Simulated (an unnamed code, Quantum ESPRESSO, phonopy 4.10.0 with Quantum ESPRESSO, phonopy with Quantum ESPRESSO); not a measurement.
# NaBe3 (Pm-3m): what a setting does to phonons from forces

Which setting is enough for the force constants of NaBe3 (Pm-3m)?

Program: Quantum ESPRESSO 7.5. Level of theory: DFT LDA, plane waves, GBRV ultrasoft pseudopotentials (first level). Results are calculated unless marked as measured.

The structure was built from a prototype and need not be the compound's stable phase.

### 1. Set-up

Symmetry: Pm-3m, No. 221, cubic system. Conventional cell: a = 3.883 Å, b = 3.883 Å, c = 3.883 Å, α = 90.00°, β = 90.00°, γ = 90.00°. Nearest to Na lie 12 Be at 2.75 Å. Nearest to Be lie 4 Na at 2.75 Å and 8 Be at 2.75 Å. Farther neighbours are not listed.

### 2. A probe with smearing

A cheap run with smearing and empty bands tells whether the crystal has a gap, which sets the smearing width and the k meshes later on.

This step: DFT LDA, scalar-relativistic, plane waves, PAW; PAW set soft_1 (unnamed code).

Input file input.yaml:

```yaml
crystal:
  lattice:
    - [3.88329475, 0.0, 0.0]
    - [0.0, 3.88329475, 0.0]
    - [0.0, 0.0, 3.88329475]
  atoms:
    - { symbol: Na, position: [0.0, 0.0, 0.0] }
    - { symbol: Be, position: [0.0, 0.5, 0.5] }
    - { symbol: Be, position: [0.5, 0.0, 0.5] }
    - { symbol: Be, position: [0.5, 0.5, 0.0] }
kpoints:
  mp_grid: { grid: [6, 6, 6] }
hamiltonian:
  xc: lda
  pseudopotentials: { kind: paw, paw: { folder: soft_1 }, xc_functional: pbe }
scf:
  occupations: { method: gaussian, width: 0.1 }
output:
  forces: true
  stress: true
  eigenvalues: true
```

Run with:

```sh
$ dft run input.yaml --threads 2 --pin off --max-ram 5120MiB --backend cpu --events-out ev --progress --plain --runs-dir out
```

Numbers of over 12 decimals in the logs are rounded to 6 here.

The log of the run:

```text
Engine: dft, aarch64-unknown-linux-gnu
Pseudopotentials: kind: paw
Pseudopotential: Na, paw, valence charge 9, recommended cutoff 420 eV (normal), soft_1/Na.paw
Pseudopotential: Be, paw, valence charge 2, recommended cutoff 420 eV (normal), soft_1/Be.paw
Functional definition: SPW92
  exchange = slater_x
  correlation = pw_c
Crystal: 4 atoms, lattice volume = 58.560 Å³
Basis set: ecut = 420 eV, 1189 PW (Γ)
Bands: 12, of which v1, the nominal top of the filled ones, is band 8 counted from 1 (7 counted from 0)
Symmetry: 48 space group operations
Space group: Pm-3m (ITA 221), of the structure as read, at distance tolerance 3.9e-5 Å
k-points: 20 of 216
Non-local potential: Na, projectors of the file, l = 0: 3, l = 1: 2, l = 2: 1
Non-local potential: Be, projectors of the file, l = 0: 2, l = 1: 2, l = 2: 1
PAW form: soft (Blöchl's): semilocal exchange-correlation on the pseudo side does not see the compensation charge
[...]
E_smearing   = -0.008705  (= −TS)
  E_closure    = -0.000000  (closes the sum)
  Σ components = -1727.290066   (vs F -1727.290066, Δ=0.00e0)
--- Forces (eV/Å), atoms counted from 1 ---
  atom   1  Na    -0.00000000     0.00000000     0.00000000
  atom   2  Be     0.00000000    -0.00000000     0.00000000
  atom   3  Be     0.00000000    -0.00000000    -0.00000000
  atom   4  Be     0.00000000    -0.00000000     0.00000000
  max |Σ_I F_I| component: 5.92e-31 eV/Å
--- Stress (GPa, compression-positive) ---
       -9.128623       0.000000       0.000000
        0.000000      -9.128623       0.000000
        0.000000       0.000000      -9.128623
  P = ⅓ Tr σ = -9.1286 GPa (-91.286 kbar)
--- Band table (eV; the first three rows and the last of 20) ---
  k-point 0: bands = [... 4 lower, -3.3306, 3.7183, 3.7183, 3.7183, 6.0613, 6.0613, 9.2347, 10.0918]
  k-point 1: bands = [... 4 lower, -3.0932, 2.3204, 3.9362, 3.9362, 6.1730, 7.1142, 9.3565, 9.3565]
  k-point 2: bands = [... 4 lower, -2.3946, 0.4342, 4.5433, 4.5433, 6.4604, 7.8236, 7.8236, 7.9768]
  k-point 19: bands = [... 4 lower, 1.3070, 2.5353, 2.5353, 2.5353, 3.1830, 3.1830, 3.1830, 8.2553]
[key lines of the parts left out:]
SCF converged after 6 iterations
Free energy (F): -1727.290066 eV
Fermi energy:    3.765874 eV
```

The job ended after 0.57 s (2 threads of Arm Neoverse V1, shared host; peak memory 0.27 GiB; 1 s of CPU time).

Numbers from this step:

- pressure: -9.129 GPa
- volume per atom: 14.64 Å³
- gap on the k-mesh: 0 eV

No gap opens on this mesh, so smearing is kept; the start stands at -9.1 GPa.

### 3. The level's own cell, Quantum ESPRESSO LDA

A level has its own equilibrium cell, which is sought here. Plane waves with GBRV ultrasoft potentials: the basis doesn't move with the atoms and converges with the cutoff.

This step: DFT LDA, plane waves, GBRV ultrasoft pseudopotentials (Quantum ESPRESSO 7.5).

Input file relax.py:

```python
import os
import numpy as np
from ase.io import read, write
from ase.calculators.espresso import Espresso, EspressoProfile
from ase.constraints import FixSymmetry
from ase.optimize import BFGS
from ase.filters import FrechetCellFilter

def calculator(label):
    return Espresso(profile=EspressoProfile(command='mpirun -n 2 pw.x -nk 2', pseudo_dir=os.path.abspath('pseudo')), directory=label,
                    pseudopotentials={'Na': 'Na.upf', 'Be': 'Be.upf'}, kpts=(12, 12, 12),
                    input_data=dict(ecutwfc=61.0, ecutrho=366.0, occupations='smearing', smearing='fd', degauss=0.00735, conv_thr=1e-10,
                                    mixing_beta=0.7, electron_maxstep=200, tprnfor=True, tstress=True))

atoms = read('POSCAR')
atoms.set_constraint(FixSymmetry(atoms, symprec=1e-3))
atoms.calc = calculator('relax')
opt = BFGS(FrechetCellFilter(atoms), trajectory='relax.traj')
if not opt.run(fmax=0.002, steps=80):
    raise RuntimeError('relaxation not converged')
print('cell', atoms.cell.cellpar().round(4), 'volume per atom', round(atoms.get_volume() / len(atoms), 4))
```

Input file POSCAR:

```
Na Be
 1.0000000000000000
     3.8832947500000001    0.0000000000000000    0.0000000000000000
     0.0000000000000000    3.8832947500000001    0.0000000000000000
     0.0000000000000000    0.0000000000000000    3.8832947500000001
 Na  Be 
   1   3
Direct
  0.0000000000000000  0.0000000000000000  0.0000000000000000
  0.0000000000000000  0.4999999999999999  0.4999999999999999
  0.4999999999999999  0.0000000000000000  0.4999999999999999
  0.4999999999999999  0.4999999999999999  0.0000000000000000
```

Run with:

```sh
$ python relax.py
```

The log of the run:

```text
[clock times left out]
Step          Energy          fmax
BFGS:    0    -2432.940320        0.827371
BFGS:    1    -2432.969110        0.797873
BFGS:    2    -2433.280012        0.212686
BFGS:    3    -2433.298528        0.044066
BFGS:    4    -2433.299352        0.001896
cell [ 3.628  3.628  3.628 90.    90.    90.   ] volume per atom 11.9381
```

Relaxation path:

| step | energy less that of the first step (eV) | volume (Å³) |
| --- | --- | --- |
| 1 | 0.0000 | 58.56 |
| 2 | -0.0288 | 58.04 |
| 3 | -0.3397 | 49.96 |
| 4 | -0.3582 | 47.31 |
| 5 | -0.3590 | 47.75 |

| conventional cell, symmetrised | before | after | change |
| --- | --- | --- | --- |
| a (Å) | 3.883 | 3.628 | -6.6 % |
| b (Å) | 3.883 | 3.628 | -6.6 % |
| c (Å) | 3.883 | 3.628 | -6.6 % |
| volume (Å³/atom) | 14.64 | 11.94 | -18.5 % |

The relaxed structure:

```
Na Be
1.0
     3.62798    0.00000    0.00000
     0.00000    3.62798    0.00000
     0.00000    0.00000    3.62798
Na Be
1 3
Direct
  0.00000 0.00000 0.00000
  0.00000 0.50000 0.50000
  0.50000 0.00000 0.50000
  0.50000 0.50000 0.00000
```

Worked out from the results:

* volume per atom: 11.94 Å³

The cutoff is raised for this step, since the stress converges more slowly than the forces and a low one would shrink the cell.

### 4. Displaced cells, shift 0.02 Å

At the zone centre all cells move alike, so single atoms of the unit cell are moved, by 0.02 Å along the few directions that symmetry leaves unlike.

Input file forces.py:

```python
import os
import numpy as np
from ase.io import read, write
from ase.calculators.espresso import Espresso, EspressoProfile
from glob import glob

def calculator(label):
    return Espresso(profile=EspressoProfile(command='mpirun -n 2 pw.x -nk 2', pseudo_dir=os.path.abspath('pseudo')), directory=label,
                    pseudopotentials={'Na': 'Na.upf', 'Be': 'Be.upf'}, kpts=(12, 12, 12),
                    input_data=dict(ecutwfc=45.0, ecutrho=270.0, occupations='smearing', smearing='fd', degauss=0.00735, conv_thr=1e-10,
                                    mixing_beta=0.7, electron_maxstep=200, tprnfor=True, tstress=False))

forces = []
for name in sorted(glob('POSCAR-*')):
    atoms = read(name, format='vasp')
    atoms.calc = calculator(name.replace('POSCAR', 'disp'))
    forces.append(atoms.get_forces())
    print(name, 'energy', round(atoms.get_potential_energy(), 6), 'eV  largest force', round(float(abs(forces[-1]).max()), 5), 'eV/A', flush=True)
np.save('forces.npy', np.array(forces))
```

Input file POSCAR:

```
Na Be
 1.0000000000000000
     3.6279781999999989    0.0000000000000000    0.0000000000000000
     0.0000000000000000    3.6279781999999989    0.0000000000000000
     0.0000000000000000    0.0000000000000000    3.6279781999999989
 Na  Be 
   1   3
Direct
  0.0000000000000000  0.0000000000000000  0.0000000000000000
  0.0000000000000000  0.5000000000000000  0.5000000000000000
  0.5000000000000000  0.0000000000000000  0.5000000000000000
  0.5000000000000000  0.5000000000000000  0.0000000000000000
```

Input file displace.py:

```python
import phonopy
from phonopy.interface.calculator import read_crystal_structure, write_supercells_with_displacements

cell, info = read_crystal_structure('POSCAR', interface_mode='vasp')
ph = phonopy.Phonopy(cell, supercell_matrix=[1, 1, 1], primitive_matrix='P')
ph.generate_displacements(distance=0.02)
write_supercells_with_displacements('vasp', ph.supercell, ph.supercells_with_displacements)
ph.save('phonopy_disp.yaml')
print(len(ph.supercells_with_displacements), 'displaced supercells of', len(ph.supercell), 'atoms')
```

Run with:

```sh
$ python displace.py
$ python forces.py
```

The log of the run:

```text
POSCAR-001 energy -2433.295132 eV  largest force 0.13995 eV/A
POSCAR-002 energy -2433.296129 eV  largest force 0.0673 eV/A
```

The largest force components lie between 0.067 and 0.14 eV/Å. The forces are taken at 45 Ry, well under the cutoff of the relaxation, so they carry a larger basis error.

### 5. Force constants by phonopy, shift 0.02 Å

Forces over shifts give the constants, symmetry fills in the rest, and the drift of the forces is removed so that the acoustic modes vanish at Γ.

Input file phonons.py:

```python
import numpy as np
import phonopy

ph = phonopy.load('phonopy_disp.yaml', produce_fc=False, is_nac=False)
f = np.load('forces.npy')
ph.forces = f - f.mean(axis=1, keepdims=True)
ph.produce_force_constants()
ph.symmetrize_force_constants()
ph.run_qpoints([[0, 0, 0]])
print('THz', np.round(ph.qpoints.frequencies[0], 3))
ph.set_irreps([0, 0, 0], degeneracy_tolerance=0.05)
ph.show_irreps()
```

Run with:

```sh
$ python phonons.py
```

The log of the run:

```text
THz [-3.845 -3.845 -3.845 -0.    -0.     0.    12.826 12.826 12.826 13.064
 13.064 13.064]

-------------------------------
  Irreducible representations
-------------------------------
q-point: [0. 0. 0.]
Point group: m-3m
Point group at q-point: m-3m

Original rotation matrices:

     1         2         3         4         5         6
 --------  --------  --------  --------  --------  --------
  1  0  0  -1  0  0   0 -1  0   0  1  0  -1  0  0   1  0  0
  0  1  0   0 -1  0   1  0  0  -1  0  0   0 -1  0   0  1  0
  0  0  1   0  0 -1   0  0  1   0  0 -1   0  0  1   0  0 -1

     7         8         9        10        11        12
 --------  --------  --------  --------  --------  --------
  0  1  0   0 -1  0   1  0  0  -1  0  0   0 -1  0   0  1  0
 -1  0  0   1  0  0   0 -1  0   0  1  0  -1  0  0   1  0  0
  0  0  1   0  0 -1   0  0 -1   0  0  1   0  0 -1   0  0  1

    13        14        15        16        17        18
 --------  --------  --------  --------  --------  --------
 -1  0  0   1  0  0   0  1  0   0 -1  0   0  0  1   0  0 -1
  0  1  0   0 -1  0   1  0  0  -1  0  0   1  0  0  -1  0  0
  0  0 -1   0  0  1   0  0 -1   0  0  1   0  1  0   0 -1  0

    19        20        21        22        23        24
 --------  --------  --------  --------  --------  --------
  0  0  1   0  0 -1   0  0  1   0  0 -1   0  0  1   0  0 -1
  0 -1  0   0  1  0  -1  0  0   1  0  0   0  1  0   0 -1  0
  1  0  0  -1  0  0   0 -1  0   0  1  0  -1  0  0   1  0  0

    25        26        27        28        29        30
 --------  --------  --------  --------  --------  --------
  0  0 -1   0  0  1   0  0 -1   0  0  1   0  0 -1   0  0  1
  1  0  0  -1  0  0   0 -1  0   0  1  0  -1  0  0   1  0  0
  0 -1  0   0  1  0  -1  0  0   1  0  0   0  1  0   0 -1  0

    31        32        33        34        35        36
 --------  --------  --------  --------  --------  --------
  0  0 -1   0  0  1   0  1  0   0 -1  0   1  0  0  -1  0  0
[...]
37        38        39        40        41        42
 --------  --------  --------  --------  --------  --------
[...]
43        44        45        46        47        48
 --------  --------  --------  --------  --------  --------
[...]
Transformation matrix:

 1.000  0.000  0.000
 0.000  1.000  0.000
 0.000  0.000  1.000

Rotation matrices after transformation matrix:

     E         i        C4        S4       C4^2       sgh
 --------  --------  --------  --------  --------  --------
[...]
C4        S4       C4^2       sgh       C2        sgd
 --------  --------  --------  --------  --------  --------
[...]
C4^2       sgh       C2        sgd       C3        S6
 --------  --------  --------  --------  --------  --------
[...]
C2        sgd       C3        S6        C4        S4
 --------  --------  --------  --------  --------  --------
[...]
C3        S6        C2        sgd       C3        S6
 --------  --------  --------  --------  --------  --------
[...]
C4        S4        C3        S6        C4        S4
 --------  --------  --------  --------  --------  --------
[...]
0  1  0   0 -1  0   0  0  1   0  0 -1   0  0  1   0  0 -1
  1  0  0  -1  0  0   1  0  0  -1  0  0   0 -1  0   0  1  0

    C3        S6        C2        sgd       C3        S6
 --------  --------  --------  --------  --------  --------
  0 -1  0   0  1  0  -1  0  0   1  0  0   0 -1  0   0  1  0
  0  0  1   0  0 -1   0  0  1   0  0 -1   0  0 -1   0  0  1
 -1  0  0   1  0  0   0  1  0   0 -1  0   1  0  0  -1  0  0

    C2        sgd       C3        S6        C4        S4
 --------  --------  --------  --------  --------  --------
 -1  0  0   1  0  0   0  1  0   0 -1  0   1  0  0  -1  0  0
  0  0 -1   0  0  1   0  0 -1   0  0  1   0  0 -1   0  0  1
  0 -1  0   0  1  0  -1  0  0   1  0  0   0  1  0   0 -1  0

Character table:

  1 (  -3.845): T1u
    ( 3,   0.0) ( 3, 180.0) ( 1,   0.0) ( 1, 180.0) ( 1, 180.0) ( 1,   0.0)
    ( 1,   0.0) ( 1, 180.0) ( 1, 180.0) ( 1,   0.0) ( 1, 180.0) ( 1,   0.0)
    ( 1, 180.0) ( 1,   0.0) ( 1, 180.0) ( 1,   0.0) ( 0,   0.0) ( 0,   0.0)
    ( 1, 180.0) ( 1,   0.0) ( 0,   0.0) ( 0,   0.0) ( 1,   0.0) ( 1, 180.0)
    ( 0,   0.0) ( 0,   0.0) ( 1, 180.0) ( 1,   0.0) ( 0,   0.0) ( 0,   0.0)
    ( 1,   0.0) ( 1, 180.0) ( 0,   0.0) ( 0,   0.0) ( 1,   0.0) ( 1, 180.0)
    ( 0,   0.0) ( 0,   0.0) ( 1, 180.0) ( 1,   0.0) ( 0,   0.0) ( 0,   0.0)
    ( 1, 180.0) ( 1,   0.0) ( 0,   0.0) ( 0,   0.0) ( 1,   0.0) ( 1, 180.0)

  4 (  -0.000): T1u
    ( 3,   0.0) ( 3, 180.0) ( 1,   0.0) ( 1, 180.0) ( 1, 180.0) ( 1,   0.0)
    ( 1,   0.0) ( 1, 180.0) ( 1, 180.0) ( 1,   0.0) ( 1, 180.0) ( 1,   0.0)
    ( 1, 180.0) ( 1,   0.0) ( 1, 180.0) ( 1,   0.0) ( 0,   0.0) ( 0,   0.0)
    ( 1, 180.0) ( 1,   0.0) ( 0,   0.0) ( 0,   0.0) ( 1,   0.0) ( 1, 180.0)
    ( 0,   0.0) ( 0,   0.0) ( 1, 180.0) ( 1,   0.0) ( 0,   0.0) ( 0,   0.0)
    ( 1,   0.0) ( 1, 180.0) ( 0,   0.0) ( 0,   0.0) ( 1,   0.0) ( 1, 180.0)
    ( 0,   0.0) ( 0,   0.0) ( 1, 180.0) ( 1,   0.0) ( 0,   0.0) ( 0,   0.0)
    ( 1, 180.0) ( 1,   0.0) ( 0,   0.0) ( 0,   0.0) ( 1,   0.0) ( 1, 180.0)

  7 (  12.826): T2u
[...]
10 (  13.064): T1u
    ( 3,   0.0) ( 3, 180.0) ( 1,   0.0) ( 1, 180.0) ( 1, 180.0) ( 1,   0.0)
    ( 1,   0.0) ( 1, 180.0) ( 1, 180.0) ( 1,   0.0) ( 1, 180.0) ( 1,   0.0)
    ( 1, 180.0) ( 1,   0.0) ( 1, 180.0) ( 1,   0.0) ( 0,   0.0) ( 0,   0.0)
    ( 1, 180.0) ( 1,   0.0) ( 0,   0.0) ( 0,   0.0) ( 1,   0.0) ( 1, 180.0)
    ( 0,   0.0) ( 0,   0.0) ( 1, 180.0) ( 1,   0.0) ( 0,   0.0) ( 0,   0.0)
    ( 1,   0.0) ( 1, 180.0) ( 0,   0.0) ( 0,   0.0) ( 1,   0.0) ( 1, 180.0)
    ( 0,   0.0) ( 0,   0.0) ( 1, 180.0) ( 1,   0.0) ( 0,   0.0) ( 0,   0.0)
    ( 1, 180.0) ( 1,   0.0) ( 0,   0.0) ( 0,   0.0) ( 1,   0.0) ( 1, 180.0)
```

Numbers from this step:

| Quantity | Value |
| --- | --- |
| highest optical zone-centre mode (no LO-TO term) | 435.8 cm⁻¹ |
| lowest optical zone-centre mode | -128.2 cm⁻¹ |

No LO-TO term; unit eigenvectors of the mass-weighted matrix. Modes at Γ, with each element's share of the kinetic energy (negative means imaginary):

| mode | frequency (cm⁻¹) | symmetry | Na % | Be % |
| --- | --- | --- | --- | --- |
| 1 | -128.2 | T1u | 10 | 90 |
| 2 | -128.2 | T1u | 10 | 90 |
| 3 | -128.2 | T1u | 10 | 90 |
| 4 | 0.0 | T1u | 46 | 54 |
| 5 | 0.0 | T1u | 46 | 54 |
| 6 | 0.0 | T1u | 46 | 54 |
| 7 | 427.8 | T2u | 0 | 100 |
| 8 | 427.8 | T2u | 0 | 100 |
| 9 | 427.8 | T2u | 0 | 100 |
| 10 | 435.8 | T1u | 44 | 56 |
| 11 | 435.8 | T1u | 44 | 56 |
| 12 | 435.8 | T1u | 44 | 56 |

Displacements in mode 3 (-128.2 cm⁻¹), the largest set to 1:
```
Na1  0.00 -0.06 -0.21
Be2  0.00 -0.07 -0.23
Be3  0.00  0.30 -0.23
Be4  0.00 -0.07  1.00
```

Displacements in mode 10 (435.8 cm⁻¹), the largest set to 1:
```
Na1  0.00  0.07  0.79
Be2  0.00 -0.09 -1.00
Be3  0.00  0.00 -1.00
Be4  0.00 -0.09 -0.02
```

The lowest optical mode at Γ is imaginary, 128i cm⁻¹.

### 6. Displaced cells, shift 0.001 Å

A small shift can drown in the noise of the forces and a large one picks up anharmonic terms, so the shift is scanned.

forces.py is that of step 4.

POSCAR is that of step 4.

displace.py: that of step 4 with these lines changed.

```diff
@@ -5,3 +5,3 @@
 ph = phonopy.Phonopy(cell, supercell_matrix=[1, 1, 1], primitive_matrix='P')
-ph.generate_displacements(distance=0.02)
+ph.generate_displacements(distance=0.001)
 write_supercells_with_displacements('vasp', ph.supercell, ph.supercells_with_displacements)
```

Run with:

```sh
$ python displace.py
$ python forces.py
```

The log of the run:

```text
POSCAR-001 energy -2433.296518 eV  largest force 0.00701 eV/A
POSCAR-002 energy -2433.29652 eV  largest force 0.00334 eV/A
```

Hardware: 2 MPI ranks.

The largest force components lie between 0.0033 and 0.0070 eV/Å; forces this small want a tight SCF.

### 7. Force constants by phonopy, shift 0.001 Å

phonons.py is that of step 5.

Run with:

```sh
$ python phonons.py
```

The log of the run:

```text
THz [-3.971 -3.971 -3.971  0.     0.     0.    12.767 12.767 12.767 13.074
 13.074 13.074]

-------------------------------
  Irreducible representations
-------------------------------
q-point: [0. 0. 0.]
Point group: m-3m
Point group at q-point: m-3m

Original rotation matrices:

     1         2         3         4         5         6
 --------  --------  --------  --------  --------  --------
  1  0  0  -1  0  0   0 -1  0   0  1  0  -1  0  0   1  0  0
  0  1  0   0 -1  0   1  0  0  -1  0  0   0 -1  0   0  1  0
  0  0  1   0  0 -1   0  0  1   0  0 -1   0  0  1   0  0 -1

     7         8         9        10        11        12
 --------  --------  --------  --------  --------  --------
[...]
13        14        15        16        17        18
 --------  --------  --------  --------  --------  --------
[...]
37        38        39        40        41        42
[...]
43        44        45        46        47        48
[...]
Transformation matrix:

 1.000  0.000  0.000
 0.000  1.000  0.000
 0.000  0.000  1.000
[...]
C4^2       sgh       C2        sgd       C3        S6
[...]
C2        sgd       C3        S6        C4        S4
[...]
C3        S6        C2        sgd       C3        S6
[...]
C4        S4        C3        S6        C4        S4
[...]
C3        S6        C2        sgd       C3        S6
 --------  --------  --------  --------  --------  --------
[...]
C2        sgd       C3        S6        C4        S4
 --------  --------  --------  --------  --------  --------
[...]
0  0 -1   0  0  1   0  0 -1   0  0  1   0  0 -1   0  0  1
  0 -1  0   0  1  0  -1  0  0   1  0  0   0  1  0   0 -1  0

Character table:

  1 (  -3.971): T1u
    ( 3,   0.0) ( 3, 180.0) ( 1,   0.0) ( 1, 180.0) ( 1, 180.0) ( 1,   0.0)
    ( 1,   0.0) ( 1, 180.0) ( 1, 180.0) ( 1,   0.0) ( 1, 180.0) ( 1,   0.0)
    ( 1, 180.0) ( 1,   0.0) ( 1, 180.0) ( 1,   0.0) ( 0,   0.0) ( 0,   0.0)
[...]
4 (  -0.000): T1u
[...]
7 (  12.767): T2u
[...]
10 (  13.074): T1u
[...]
( 0,   0.0) ( 0,   0.0) ( 1, 180.0) ( 1,   0.0) ( 0,   0.0) ( 0,   0.0)
    ( 1, 180.0) ( 1,   0.0) ( 0,   0.0) ( 0,   0.0) ( 1,   0.0) ( 1, 180.0)
```

The highest optical mode goes from 435.8 cm⁻¹ in the first run to 436.1 cm⁻¹ in the same cell.

### 8. Side by side: Quantum ESPRESSO LDA GBRV ultrasoft 45 (own cell), shift 0.02 A and Quantum ESPRESSO LDA GBRV ultrasoft 45, shift 0.001 A

Both runs label their modes, so like is set beside like.

Worked out from the results:

```yaml
root_mean_square_difference: 2.68 cm⁻¹
largest_difference: 4.19 cm⁻¹
```

Optical modes, paired by symmetry label. Frequencies side by side, by row:

| q (reciprocal lattice) | mode | Quantum ESPRESSO LDA GBRV ultrasoft 45 (own cell), shift 0.02 A (cm⁻¹) | Quantum ESPRESSO LDA GBRV ultrasoft 45, shift 0.001 A (cm⁻¹) |
| --- | --- | --- | --- |
| 0 0 0 | 1 | -128.2 | -132.4 |
| 0 0 0 | 2 | -128.2 | -132.4 |
| 0 0 0 | 3 | -128.2 | -132.4 |
| 0 0 0 | 7 | 427.8 | 425.9 |
| 0 0 0 | 8 | 427.8 | 425.9 |
| 0 0 0 | 9 | 427.8 | 425.9 |
| 0 0 0 | 10 | 435.8 | 436.1 |
| 0 0 0 | 11 | 435.8 | 436.1 |
| 0 0 0 | 12 | 435.8 | 436.1 |

The largest difference on the solved modes is 4.2 cm⁻¹, 0.96 % of the first level's highest frequency, on a mode that goes from 128i to 132i cm⁻¹.

(Continued in part 2 of 2.)

[Host names and launcher messages were left out of these logs when they were recorded.]

[Logs are printed without paths, hosts, clocks, repeated set-up lines and the standing remarks that a program may print on its own settings, such as how far it seeks lower states.]

[Hosts, paths, dates, database ids (printed as entryN), source tags and the programs' standing remarks are cut or masked in the printed files.]
